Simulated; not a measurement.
Computed results, one entry a study.

## 2H-TiI2 monolayer in a perpendicular field

The cell holds 3 atoms: 2 I and 1 Ti. Its edges and angles: a = 3.715 Å, b = 3.715 Å, c = 21.610 Å, α = 90.0°, β = 90.0°, γ = 120.0°. Vacuum lies along c.

```
method                                                   : plane-wave DFT, PBE-D4, built-in PAW (and 3 further levels or steps)
program                                                  : unnamed code
settings of one run                                      : cutoff 420 eV, 12×12×1 k-mesh, smearing width 0.02585 eV, 1 layers, stack 2H-TiI2 monolayer
cost                                                     : 10 runs, 6.9 min in all on 2 threads of Arm Neoverse V1, shared host (the runs of this entry)
notes                                                    : The program’s warnings: xc potential rough in thin density. Semilocal functionals give gaps that are too small, and excitons are not included. The field series itself is without spin-orbit coupling.
gap without field                                        : 0.681 eV
ionisation energy, upper face                            : 3.62 eV
electron affinity, upper face                            : 2.94 eV
equivalent conductor thickness, atoms held               : 5.93 Å
largest split over 2k that stays linear in k at 0 V/Å    : 0 eV Å
largest split over 2k that stays linear in k at -0.2 V/Å : 0.106 eV Å
```

The induced dipole equals that of a perfect conductor 5.93 Å thick, while the outer atoms lie 3.61 Å apart; an out-of-plane ε follows only once a thickness t is chosen, by 1 − 1/ε = 5.93 Å / t. The gap stays within 0.01 eV of 0.68 eV over the fields run, up to 0.5 V/Å in size.

[Logs are printed without paths, hosts, clocks, repeated set-up lines and the standing remarks that a program may print on its own settings, such as how far it seeks lower states.]

[Hosts, paths, dates, database ids (printed as entryN), source tags and the programs' standing remarks are cut or masked in the printed files.]

[Maps of the electrostatic potential energy from the program leave out the sawtooth potential of an applied field or a dipole correction, so their vacuum need not be flat; planar profiles and work functions include it.]
